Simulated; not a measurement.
# Amorphous Li3PO4: valence band and core levels

Aim: make a small model of amorphous Li3PO4 and see how disorder spreads its core levels and valence spectrum.

Calculated with an electronic-structure code; DFT, PBE, plane-wave PAW, default files, scalar-relativistic.

Most raw output is cut from this account.

## 1. The starting structure

The cell holds 32 atoms: 12 Li, 4 P and 16 O. Cell: a = 7.045 Å, b = 7.045 Å, c = 7.045 Å, α = 90.0°, β = 90.0°, γ = 90.0°. How the cell was made: glass; density 2.2 g/cm³; hottest run set to 2400 K; random start, relaxed, three short dynamics runs, relaxed.

## 2. Relaxation

Random starting positions are first pushed apart, with loose settings.

Input file input.yaml:

```yaml
crystal:
  lattice:
    - [7.0445875926, 0.0, 0.0]
    - [0.0, 7.0445875926, 0.0]
    - [0.0, 0.0, 7.0445875926]
  atoms:
    - { symbol: Li, position: [0.6250954666, 0.897213801, 0.7756856902] }
    - { symbol: Li, position: [0.22520719, 0.3001662849, 0.8735534454] }
    - { symbol: Li, position: [0.0052653046, 0.8212284184, 0.7970694288] }
    - { symbol: Li, position: [0.4679349528, 0.3030324268, 0.2784256121] }
    - { symbol: Li, position: [0.0356802788, 0.5148888203, 0.4662060253] }
    - { symbol: Li, position: [0.5077722363, 0.8713393767, 0.361264059] }
    - { symbol: Li, position: [0.8740770261, 0.6622147383, 0.1316158158] }
    - { symbol: Li, position: [0.0302888339, 0.0202155734, 0.252768678] }
[... 20 atom lines left out ...]
    - { symbol: O, position: [0.7807976944, 0.6103381574, 0.8987131536] }
    - { symbol: O, position: [0.2960255736, 0.4484294724, 0.4236626567] }
    - { symbol: O, position: [0.1703759929, 0.4161843023, 0.6602775772] }
    - { symbol: O, position: [0.0802970436, 0.2087686605, 0.4419319619] }
kpoints:
  mp_grid: { grid: [1, 1, 1] }
scf:
  occupations: { method: fermi_dirac, width: 0.1 }
  n_extra_bands: 22
hamiltonian:
  xc: pbe
  pseudopotentials: { kind: paw }
output:
  forces: true
basis:
  ecutwfc: 320
relax:
  f_tol: 0.2
  max_steps: 25
```

Command:

```console
$ dft run input.yaml --threads 3 --pin off --max-ram 8192MiB --backend cpu --events-out ev --progress --plain --runs-dir out
```

Run time: 37 s. Hardware: 3 threads of Intel Xeon at 2.80GHz (Skylake/Cascade Lake), shared host; peak memory 0.41 GiB.

The run stopped without converging, so none of its numbers is a property of the system.

The program's message: “Error: geometry relaxation did not converge after 25 steps: max|allowed force component| = 5.52e-1 eV/Å (threshold 2.0e-1). Raise `relax.max_steps` over both its present limit and 25, loosen `relax.f_ …”

## 3. Dynamics at 2400 K

A short run with the thermostat set to 2400 K, starting from rest and too brief to equilibrate, lets the random network rearrange; the cutoff and mesh are cut down, since only a plausible structure is wanted. It starts from the last accepted geometry of the run before, which hadn't met its force target.

Input file input.yaml:

```yaml
crystal:
  lattice:
    - [7.0445875926, 0.0, 0.0]
    - [0.0, 7.0445875926, 0.0]
    - [0.0, 0.0, 7.0445875926]
  atoms:
    - { symbol: Li, position: [0.69688395, 0.77960689, 0.72787114] }
    - { symbol: Li, position: [0.27074232, 0.39270432, 0.79780923] }
    - { symbol: Li, position: [0.04885822, 0.7953374, 0.84271718] }
    - { symbol: Li, position: [0.40427164, 0.2689557, 0.22670554] }
    - { symbol: Li, position: [-0.00392841, 0.47865045, 0.49968007] }
    - { symbol: Li, position: [0.53525035, 0.90678552, 0.30139181] }
    - { symbol: Li, position: [0.89022032, 0.79336781, 0.17980144] }
    - { symbol: Li, position: [0.06958037, 0.13283276, 0.21435251] }
[... 20 atom lines left out ...]
    - { symbol: O, position: [0.79890269, 0.66231897, 0.95494902] }
    - { symbol: O, position: [0.53192014, 0.33385673, 0.4461039] }
    - { symbol: O, position: [0.02546579, 0.47482638, 0.76461396] }
    - { symbol: O, position: [-0.0445508, 0.22187999, 0.43337725] }
kpoints:
  mp_grid: { grid: [1, 1, 1] }
scf:
  occupations: { method: fermi_dirac, width: 0.1 }
  n_extra_bands: 22
hamiltonian:
  xc: pbe
  pseudopotentials: { kind: paw }
output:
  forces: true
basis:
  ecutwfc: 320
md:
  timestep: 1.5
  n_steps: 150
  ensemble: nvt_langevin
  temperature: 2400
  seed: 1
```

Wall time 2.5 min (3 threads); peak memory 0.42 GiB.

Rows from the run:

| time (fs) | T (K) | potential (meV/atom) |
| --- | --- | --- |
| 0.0 | 0 | 0.0 |
| 15.0 | 417 | 15.9 |
| 30.0 | 646 | 56.3 |
| 45.0 | 962 | 86.5 |
| 60.0 | 999 | 135.7 |
| 75.0 | 1116 | 142.0 |
| 90.0 | 1334 | 118.3 |
| 105.0 | 1404 | 128.9 |
| 120.0 | 1450 | 164.6 |
| 135.0 | 1735 | 175.9 |
| 150.0 | 1887 | 198.2 |
| 165.0 | 2180 | 200.1 |
| 180.0 | 1783 | 222.5 |
| 195.0 | 2120 | 218.6 |
| 210.0 | 2199 | 204.0 |
| 225.0 | 1827 | 257.9 |

Mean square displacement at the end: Li 1.2 Å², P 0.22 Å², O 0.81 Å².

Positions (Å) and forces (eV/Å) at 225.0 fs:

```xyz
32
Lattice="7.045 0.000 0.000 0.000 7.045 0.000 0.000 0.000 7.045" Properties=species:S:1:pos:R:3:forces:R:3 pbc="T T T"
Li    4.527    5.080    5.025    1.239   -0.067   -0.235
Li    2.501    3.777    4.891   -1.867   -0.229    1.496
Li    1.067    5.599    7.347   -0.671    1.505   -0.452
Li    1.548    1.653    0.953   -0.631   -0.434    0.429
Li   -0.144    3.625    3.578    0.788   -0.193   -0.272
Li    3.527    6.999    2.737    0.891   -0.189   -0.210
Li    6.236    5.483    1.438   -0.455    0.276    0.037
Li   -0.251    1.385    1.635   -4.622   -0.405   -2.023
Li    4.303    2.307    7.073    1.852    1.356    0.698
Li    6.209    0.032    6.312    0.024    0.198   -0.343
Li    2.184    4.123    1.435   -0.124    0.102    1.120
Li    5.321    1.289    4.787    0.361    0.234   -0.124
P     3.755    2.852    3.151   -2.267    3.059   -7.443
P     3.218    6.946   -0.379    0.534   -1.372   -3.301
P     0.971    6.469    3.975   -2.444   -0.023    0.679
P     6.556    3.494    6.594    2.956   -3.276    2.438
O     2.986    1.373   -0.111   -1.722    0.188   -0.160
O     5.338    5.071    3.003    0.017    0.600    1.544
O     0.385    3.875    0.870    0.670    0.248    0.155
O     4.390   -0.208    5.502   -1.426    0.283    1.445
O    -0.241    7.117    0.818    1.738   -4.675   -0.874
O     2.312    3.542    3.240    2.095   -0.634   -2.742
O     6.041    2.000   -0.425   -0.483    1.370   -0.649
O     1.776    6.587    5.473    0.068   -0.233   -0.560
O    -0.275    0.381    3.691    1.778   -0.378    1.194
O     1.863   -0.630    2.745    0.925    0.004   -0.047
O     4.041    2.791    4.570    3.278   -0.668    4.508
O     4.594    4.222    2.090   -1.754   -2.813    1.996
O     5.379    4.387    6.805   -2.177    1.893   -2.320
O     4.144    1.731    2.143   -0.933    0.578    2.332
O     0.658    3.444    5.600    0.214    1.421   -2.422
O     0.529    2.018    2.705    2.151    2.277    4.109
```

From the last frames. Table of pair distribution g(r) by r; read off at these points:

| r (Å) | O–O | O–Li | O–P | Li–Li | Li–P |
| --- | --- | --- | --- | --- | --- |
| 0.03 | 0 | 0 | 0 | 0 | 0 |
| 0.22 | 0 | 0 | 0 | 0 | 0 |
| 0.40 | 0 | 0 | 0 | 0 | 0 |
| 0.59 | 0 | 0 | 0 | 0 | 0 |
| 0.83 | 0 | 0 | 0 | 0 | 0 |
| 1.02 | 0 | 0 | 0 | 0 | 0 |
| 1.20 | 0 | 0 | 0 | 0 | 0 |
| 1.39 | 0 | 0 | 0.916 | 0 | 0 |
| 1.57 | 0 | 0.713 | 12.5 | 0 | 0 |
| 1.76 | 0 | 1.90 | 0 | 0 | 0 |
| 2.00 | 0.439 | 2.05 | 0 | 0.390 | 0 |
| 2.19 | 0 | 2.15 | 0 | 1.31 | 0.491 |
| 2.37 | 0.704 | 0.783 | 0 | 1.11 | 0 |
| 2.43 | 2.75 | 0.743 | 0 | 0.925 | 0.198 |
| 2.56 | 1.89 | 0.629 | 0 | 0.479 | 0.718 |
| 2.74 | 1.11 | 0.703 | 0.820 | 1.04 | 2.97 |
| 2.93 | 2.21 | 0.685 | 0.308 | 2.56 | 3.29 |
| 3.17 | 2.06 | 0.641 | 0.787 | 1.56 | 1.40 |
| 3.36 | 0.820 | 0.677 | 1.09 | 1.39 | 1.67 |
| 3.54 | 0.702 | 0.912 | 0.561 | 0.437 | 0.936 |
| 3.73 | 1.05 | 1.23 | 0.570 | 0.901 | 0.930 |
| 3.85 | 1.51 | 1.01 | 0.891 | 0.528 | 0.950 |
| 3.91 | 0.575 | 1.13 | 1.73 | 0.409 | 1.53 |
| 4.10 | 0.971 | 1.15 | 1.89 | 0.187 | 0.280 |
| 4.35 | 0.794 | 1.21 | 1.40 | 0.207 | 0.934 |
| 4.53 | 0.988 | 1.23 | 1.46 | 1.15 | 0.344 |
| 4.72 | 1.09 | 0.965 | 1.15 | 0.810 | 0.793 |
| 4.90 | 0.954 | 0.685 | 0.918 | 0.848 | 0.930 |

Beyond half the shortest lattice vector, 3.5 Å, g(r) counts periodic images.

Numbers from this step:

| Item | Value |
| --- | --- |
| free energy | -14564.7587 eV |
| energy at zero smearing | -14564.7182 eV |
| smearing term TS | 0.08099 eV |
| Fermi energy | 4.870 eV |
| gap by band count | 0.6209 eV |
| symmetry operations | 1 |

## 4. Dynamics at 1320 K

A short run with the thermostat set to 1320 K, starting from rest and too brief to equilibrate, lets it settle further; the cutoff and mesh are cut down, since only a plausible structure is wanted.

Input file input.yaml:

```yaml
crystal:
  lattice:
    - [7.0445875926, 0.0, 0.0]
    - [0.0, 7.0445875926, 0.0]
    - [0.0, 0.0, 7.0445875926]
  atoms:
    - { symbol: Li, position: [0.6426793729, 0.7211245739, 0.7133535472] }
    - { symbol: Li, position: [0.3550504915, 0.5361153727, 0.6942440201] }
    - { symbol: Li, position: [0.1514171666, 0.7947578983, 1.0429698202] }
    - { symbol: Li, position: [0.2197112729, 0.234665952, 0.1353300776] }
    - { symbol: Li, position: [-0.0203999272, 0.5145770417, 0.5079442283] }
    - { symbol: Li, position: [0.5006278066, 0.9935709574, 0.3885546322] }
    - { symbol: Li, position: [0.8852508337, 0.7783701497, 0.2041543944] }
    - { symbol: Li, position: [-0.0356471065, 0.1965845272, 0.2320324319] }
[... 20 atom lines left out ...]
    - { symbol: O, position: [0.7635462283, 0.62273308, 0.9660248856] }
    - { symbol: O, position: [0.588183756, 0.2457122642, 0.3041646505] }
    - { symbol: O, position: [0.0933487086, 0.4888969225, 0.7949078548] }
    - { symbol: O, position: [0.0750736924, 0.2864353543, 0.3839937158] }
kpoints:
  mp_grid: { grid: [1, 1, 1] }
scf:
  occupations: { method: fermi_dirac, width: 0.1 }
  n_extra_bands: 22
hamiltonian:
  xc: pbe
  pseudopotentials: { kind: paw }
output:
  forces: true
basis:
  ecutwfc: 320
md:
  timestep: 1.5
  n_steps: 120
  ensemble: nvt_langevin
  temperature: 1320
  seed: 1
```

It took 1.9 min on 3 threads; peak memory 0.42 GiB.

Rows from the run:

| time (fs) | T (K) | potential (meV/atom) |
| --- | --- | --- |
| 0.0 | 0 | 0.0 |
| 12.0 | 1159 | -139.2 |
| 24.0 | 1400 | -165.6 |
| 36.0 | 1299 | -160.3 |
| 48.0 | 1143 | -143.9 |
| 60.0 | 1048 | -118.4 |
| 72.0 | 1061 | -120.4 |
| 84.0 | 1252 | -159.4 |
| 96.0 | 1187 | -159.8 |
| 108.0 | 1021 | -164.8 |
| 120.0 | 1116 | -159.5 |
| 132.0 | 950 | -139.0 |
| 144.0 | 1145 | -151.0 |
| 156.0 | 1234 | -144.0 |
| 168.0 | 1055 | -132.0 |
| 180.0 | 1159 | -146.1 |

Mean square displacement at the end: Li 1.4 Å², P 0.12 Å², O 0.43 Å².

Positions (Å) and forces (eV/Å) at 180.0 fs:

```xyz
32
Lattice="7.045 0.000 0.000 0.000 7.045 0.000 0.000 0.000 7.045" Properties=species:S:1:pos:R:3:forces:R:3 pbc="T T T"
Li    4.416    4.870    4.942    0.232   -0.390    0.281
Li    1.896    2.083    5.383   -0.532    0.431   -0.091
Li    0.532    5.454    7.232    0.780   -0.496    0.129
Li    1.168    1.120    1.912    0.326   -0.666   -0.546
Li    0.171    3.410    3.312   -0.018   -0.064    0.003
Li    5.029    6.734    3.602    0.148    0.168    0.130
Li    5.392    4.926    1.371    0.907    1.272    0.106
Li   -1.449    1.062    1.455    0.845   -0.289   -0.495
Li    3.990    3.273    7.258   -0.449   -0.629   -0.479
Li    6.702    0.305    6.482   -0.270    0.535    0.010
Li    2.782    5.994    1.575   -0.074   -0.333    0.282
Li    5.333    1.843    4.862   -0.019    0.028   -0.165
P     3.498    2.865    3.209    4.620    0.342    1.496
P     3.017    6.588   -0.769    0.400   -0.542    2.569
P     0.907    5.939    3.837    3.887    0.451   -0.189
P     6.492    3.369    6.568    3.129    2.508   -1.025
O     2.407    0.900   -0.360   -0.312    1.348   -0.050
O     5.391    4.861    3.172    1.326    0.131    1.099
O     0.602    3.574    0.535   -1.116    0.449    0.051
O     4.291   -0.350    5.415    1.107    1.082   -1.561
O    -0.167    6.732    1.126   -0.735    0.200   -0.104
O     2.266    2.864    2.426   -2.140   -0.261   -0.640
O     5.697    2.157   -0.199   -2.250   -4.703    0.637
O     1.948    5.785    5.429   -2.461   -1.335   -1.026
O     0.016    0.159    4.424   -0.817    1.157   -0.263
O     2.137   -0.414    3.111   -1.364   -0.408   -0.169
O     3.528    2.936    4.798   -0.031   -0.317   -2.019
O     4.033    4.518    2.808   -1.960   -1.685   -1.008
O     5.364    4.476    6.668    0.616    0.147   -0.333
O     4.674    1.896    2.707   -2.434    1.568    1.525
O     0.086    3.277    5.151   -0.601   -0.173    0.708
O     0.174    1.270    3.407   -0.740    0.472    1.138
```

From the last frames. Pair distribution g(r) against r; read off at these points:

| r (Å) | O–O | O–Li | O–P | Li–Li | Li–P |
| --- | --- | --- | --- | --- | --- |
| 0.03 | 0 | 0 | 0 | 0 | 0 |
| 0.22 | 0 | 0 | 0 | 0 | 0 |
| 0.40 | 0 | 0 | 0 | 0 | 0 |
| 0.59 | 0 | 0 | 0 | 0 | 0 |
| 0.83 | 0 | 0 | 0 | 0 | 0 |
| 1.02 | 0 | 0 | 0 | 0 | 0 |
| 1.20 | 0 | 0 | 0 | 0 | 0 |
| 1.39 | 0 | 0 | 0 | 0 | 0 |
| 1.51 | 1.74 | 0 | 8.12 | 0 | 0 |
| 1.57 | 0.535 | 0.119 | 16.8 | 0 | 0 |
| 1.76 | 0 | 1.14 | 2.28 | 0 | 0 |
| 2.00 | 0 | 1.68 | 0 | 0 | 0 |
| 2.19 | 0 | 1.41 | 0 | 0.164 | 0 |
| 2.37 | 0.313 | 0.783 | 0 | 1.53 | 0 |
| 2.56 | 3.70 | 0.808 | 0.404 | 1.68 | 4.67 |
| 2.74 | 1.11 | 0.547 | 0.586 | 0.312 | 0.625 |
| 2.93 | 0.411 | 1.30 | 0.411 | 0.823 | 1.10 |
| 3.05 | 2.23 | 0.379 | 0.757 | 3.28 | 2.65 |
| 3.17 | 1.49 | 0.991 | 0.525 | 1.79 | 1.17 |
| 3.30 | 1.62 | 0.675 | 0.243 | 1.08 | 1.84 |
| 3.36 | 0.976 | 0.651 | 0 | 0.625 | 1.46 |
| 3.54 | 1.40 | 1.36 | 0.912 | 1.12 | 2.43 |
| 3.73 | 0.824 | 0.951 | 2.47 | 1.18 | 1.01 |
| 3.91 | 1.27 | 0.882 | 1.27 | 0.716 | 0.690 |
| 4.10 | 0.787 | 1.17 | 2.36 | 1.21 | 1.40 |
| 4.35 | 0.583 | 1.46 | 1.03 | 0.498 | 0.249 |
| 4.53 | 1.01 | 1.13 | 2.49 | 0.802 | 0.0573 |
| 4.72 | 0.951 | 0.978 | 0.436 | 1.34 | 1.37 |
| 4.90 | 0.991 | 1.00 | 1.39 | 1.66 | 0.734 |

Beyond half the shortest lattice vector, 3.5 Å, g(r) counts periodic images.

Numbers from this step:

| Property | Result |
| --- | --- |
| free energy | -14569.4352 eV |
| energy at zero smearing | -14569.4351 eV |
| Fermi energy | 5.303 eV |
| gap by band count | 1.955 eV |

## 5. Dynamics at 300 K

A short run with the thermostat set to 300 K, starting from rest and too brief to equilibrate, lets it settle further; the cutoff and mesh are cut down, since only a plausible structure is wanted.

Input file input.yaml:

```yaml
crystal:
  lattice:
    - [7.0445875926, 0.0, 0.0]
    - [0.0, 7.0445875926, 0.0]
    - [0.0, 0.0, 7.0445875926]
  atoms:
    - { symbol: Li, position: [0.6267955649, 0.6913070564, 0.7015352547] }
    - { symbol: Li, position: [0.2691354594, 0.2956234975, 0.7641030601] }
    - { symbol: Li, position: [0.0755492031, 0.7742692549, 1.0265557495] }
    - { symbol: Li, position: [0.1657699964, 0.1590129482, 0.2713666052] }
    - { symbol: Li, position: [0.0242317766, 0.4840583828, 0.4702151448] }
    - { symbol: Li, position: [0.7139377799, 0.9558667571, 0.5112994742] }
    - { symbol: Li, position: [0.7654197074, 0.6992909809, 0.1946278716] }
    - { symbol: Li, position: [-0.2057299855, 0.1507580513, 0.2066000598] }
[... 20 atom lines left out ...]
    - { symbol: O, position: [0.7614069865, 0.6354233119, 0.9466019124] }
    - { symbol: O, position: [0.6634764795, 0.2691267037, 0.3842301381] }
    - { symbol: O, position: [0.0121754965, 0.4651430206, 0.7311868732] }
    - { symbol: O, position: [0.0247559059, 0.1802107387, 0.4836564775] }
kpoints:
  mp_grid: { grid: [1, 1, 1] }
scf:
  occupations: { method: fermi_dirac, width: 0.1 }
  n_extra_bands: 22
hamiltonian:
  xc: pbe
  pseudopotentials: { kind: paw }
output:
  forces: true
basis:
  ecutwfc: 320
md:
  timestep: 1.5
  n_steps: 80
  ensemble: nvt_langevin
  temperature: 300
  seed: 1
```

It took 71 s on 3 threads; peak memory 0.41 GiB; 2.7 min of CPU time.

Rows from the run:

| time (fs) | T (K) | potential (meV/atom) |
| --- | --- | --- |
| 0.0 | 0 | 0.0 |
| 7.5 | 331 | -38.8 |
| 16.5 | 485 | -56.5 |
| 24.0 | 567 | -71.3 |
| 31.5 | 488 | -64.4 |
| 40.5 | 548 | -76.4 |
| 48.0 | 558 | -87.0 |
| 55.5 | 490 | -82.0 |
| 64.5 | 437 | -76.1 |
| 72.0 | 493 | -90.0 |
| 79.5 | 469 | -98.8 |
| 88.5 | 423 | -98.5 |
| 96.0 | 368 | -93.1 |
| 103.5 | 354 | -96.8 |
| 112.5 | 414 | -109.4 |
| 120.0 | 408 | -106.7 |

Mean square displacement at the end: Li 0.35 Å², P 0.12 Å², O 0.18 Å².

Positions (Å) and forces (eV/Å) at 120.0 fs:

```xyz
32
Lattice="7.045 0.000 0.000 0.000 7.045 0.000 0.000 0.000 7.045" Properties=species:S:1:pos:R:3:forces:R:3 pbc="T T T"
Li    4.283    4.832    5.077    0.028    0.436    0.257
Li    1.222    1.956    4.973    0.666    0.354    0.360
Li    0.822    5.228    7.018   -0.086    0.213    0.237
Li    1.330    0.756    1.525   -0.055   -0.344   -0.085
Li    0.197    3.819    3.445    0.095    0.098   -0.232
Li    4.975    6.674    3.591   -0.252    0.529    0.202
Li    5.842    5.139    1.363    0.547    0.198    0.014
Li   -1.009    1.184    1.565   -0.334   -0.292   -0.406
Li    3.684    2.667    6.582    0.264   -0.323   -0.194
Li    5.964   -0.154    6.438   -0.291    0.691   -0.250
Li    2.962    5.518    1.664    0.055    0.007    0.260
Li    5.596    2.057    4.510   -0.254   -0.221    0.458
P     3.460    2.748    3.253    0.738    0.970    1.077
P     2.904    6.877   -0.466    1.947   -0.368   -1.607
P     1.310    6.022    3.995   -0.593   -1.000    1.577
P     6.240    3.345    6.737    0.659   -2.186    0.965
O     2.274    1.277   -0.518    0.456   -0.610    0.157
O     5.259    4.695    3.172   -0.158    0.450   -0.081
O     0.163    3.632    0.894   -0.774   -0.011   -0.566
O     4.241   -0.245    5.620   -1.051    0.338    0.406
O    -0.101    6.581    0.806    0.188    0.369    0.749
O     1.969    2.838    3.036   -0.541   -0.590   -0.269
O     5.545    1.960   -0.204    0.002   -0.598    0.429
O     2.053    5.697    5.617   -0.513    0.909   -1.019
O     0.508    0.315    4.663   -0.462   -0.496   -0.119
O     2.343   -0.449    3.046    0.810    0.281   -0.507
O     3.857    3.116    4.702   -0.410   -1.388   -0.249
O     4.051    4.119    2.490   -0.255    0.418   -0.637
O     5.090    4.341    6.690   -0.504    1.542    0.471
O     4.260    1.577    2.712    0.323   -0.179   -0.078
O     0.000    3.295    5.424    0.441    0.367   -1.482
O    -0.336    0.730    3.505   -0.687    0.438    0.161
```

The pair distribution g(r) has structure finer than the step of the table below, so its rows give means over 0.2 Å, whole bins alone (the curve runs from 0.0308 to 4.90 Å). Peaks (Å: height): O–O 1.51: 2.71, 2.50: 2.97, 3.24: 1.85, 3.48: 1.85; O–Li 2.00: 4.69, 3.98: 1.60, 4.28: 1.92, 4.72: 1.44; O–P 1.51: 17.0, 4.22: 2.52; Li–Li 2.43: 1.98, 2.62: 2.63, 2.87: 2.19, 3.54: 1.75; Li–P 2.56: 2.69, 2.68: 3.60, 2.93: 3.29, 3.48: 2.03.

From the last frames. Table of pair distribution g(r) by r; means over each step:

| r (Å) | O–O | O–Li | O–P | Li–Li | Li–P |
| --- | --- | --- | --- | --- | --- |
| 1.2 | 0 | 0 | 0 | 0 | 0 |
| 1.4 | 0.348 | 0 | 2.19 | 0 | 0 |
| 1.6 | 0.596 | 0.0128 | 8.17 | 0 | 0 |
| 1.8 | 0 | 1.75 | 1.74 | 0 | 0 |
| 2.0 | 0 | 3.75 | 0 | 0 | 0 |
| 2.2 | 0 | 1.75 | 0 | 0 | 0 |
| 2.4 | 1.15 | 0.773 | 0.276 | 0.902 | 0.668 |
| 2.6 | 2.03 | 0.764 | 0.384 | 2.18 | 2.56 |
| 2.8 | 0.978 | 0.515 | 0.0132 | 1.91 | 1.80 |
| 3.0 | 1.13 | 0.468 | 0.0777 | 1.22 | 2.37 |
| 3.2 | 1.48 | 0.825 | 0.490 | 0.588 | 1.29 |
| 3.4 | 1.42 | 0.759 | 1.52 | 0.492 | 1.29 |
| 3.6 | 0.593 | 1.000 | 1.06 | 1.23 | 1.26 |
| 3.8 | 0.965 | 1.08 | 1.06 | 1.46 | 1.25 |
| 4.0 | 0.921 | 1.37 | 1.51 | 0.710 | 1.08 |
| 4.2 | 0.967 | 1.21 | 1.92 | 0.977 | 0.668 |
| 4.4 | 0.687 | 1.38 | 0.793 | 0.732 | 0.464 |
| 4.6 | 0.984 | 1.20 | 0.870 | 0.656 | 0.546 |
| 4.8 | 0.778 | 0.856 | 0.989 | 1.08 | 0.729 |

Beyond half the shortest lattice vector, 3.5 Å, g(r) counts periodic images.

Numbers from this step:

- free energy: -14572.8490 eV
- Fermi energy: 5.060 eV
- gap by band count: 2.461 eV

(Continued in part 2 of 3.)

[Logs are printed without paths, hosts, clocks, repeated set-up lines and the standing remarks that a program may print on its own settings, such as how far it seeks lower states.]

[Hosts, paths, dates, database ids (printed as entryN), source tags and the programs' standing remarks are cut or masked in the printed files.]

[Maps of the electrostatic potential energy from the program leave out the sawtooth potential of an applied field or a dipole correction, so their vacuum need not be flat; work functions include it.]
